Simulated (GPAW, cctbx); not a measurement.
# Reading charge transfer from structure factors

Sb2Au, Fm-3m (no. 225), a = 6.8861 Å, b = 6.8861 Å, c = 6.8861 Å, α = 90.00°, β = 90.00°, γ = 90.00°.

| atom | mult. | x | y | z |
| --- | --- | --- | --- | --- |
| Au1 | 4 | 0 | 0 | 0 |
| Sb1 | 8 | 1/4 | 3/4 | 3/4 |

The structure was built from the fluorite structure type, with a starting volume within about 10 % of a database entry's, and then relaxed; it need not be the stable form.

Absolute values of the static structure factors of the conventional cell from DFT (PBE, GPAW) against free spherical atoms, in electrons:

```csv
hkl,d (Å),free atoms,crystal
111,3.976,292.92,292.84
020,3.443,68.23,68.68
022,2.435,592.30,591.27
131,2.076,255.62,254.69
222,1.988,51.88,52.34
040,1.722,527.76,527.55
133,1.580,232.59,232.69
042,1.540,43.48,43.66
242,1.406,483.55,483.75
333,1.325,216.01,216.12
```

**Question.** Which way does charge move, and which reflections show it best?

Project each element's phase sum on the total phase. At low angle |F| should rise if density moves to atoms that scatter in phase and fall if it moves to atoms that scatter against it.

| hkl | Au in phase | Sb in phase | change (e) | (%) |
| --- | --- | --- | --- | --- |
| 111 | +4.0 | 0.0 | -0.08 | 0.0 |
| 020 | -4.0 | +8.0 | +0.45 | +0.7 |
| 022 | +4.0 | +8.0 | -1.03 | -0.2 |
| 131 | +4.0 | 0.0 | -0.93 | -0.4 |
| 222 | -4.0 | +8.0 | +0.46 | +0.9 |
| 040 | +4.0 | +8.0 | -0.21 | 0.0 |
| 133 | +4.0 | 0.0 | +0.10 | 0.0 |
| 042 | -4.0 | +8.0 | +0.18 | +0.4 |

Low-angle reflections that set elements apart and change by more than 0.05 e: 111, 020, 131 and 222. The real-space density gives Voronoi charges Au -0.05, Sb +0.03 e. The rule read on the reflections points the other way from these charges in every case, so the two measures disagree on the direction. The reflections see the density near the nuclei and the atoms' change of size and shape; Voronoi cells count what crosses the midplanes.

Run times and hardware (Sb2Au), all on 1 thread of Intel Xeon at 2.80GHz (Skylake/Cascade Lake), shared host:

| program | run | level | atoms | k-mesh | cutoff | wall time |
| --- | --- | --- | --- | --- | --- | --- |
| GPAW | relaxation | PBE | 3 | 5×5×5 | 570 eV | 1.8 min |
| GPAW | SCF and density | PBE | 3 | 6×6×6 | 450 eV | 21 s |
| cctbx | structure factors | – | – | – | – | 0.41 s |

Each time is that of one step. Some steps read the files of earlier runs, which need not all be listed here.

[Outputs are excerpts: Python notices, other lines and further rows are left out; steps that failed or that the build refused (PBEsol, TPSS) are not shown.]

[Logs are printed without paths, hosts, clocks, repeated set-up lines and the standing remarks that a program may print on its own settings, such as how far it seeks lower states.]
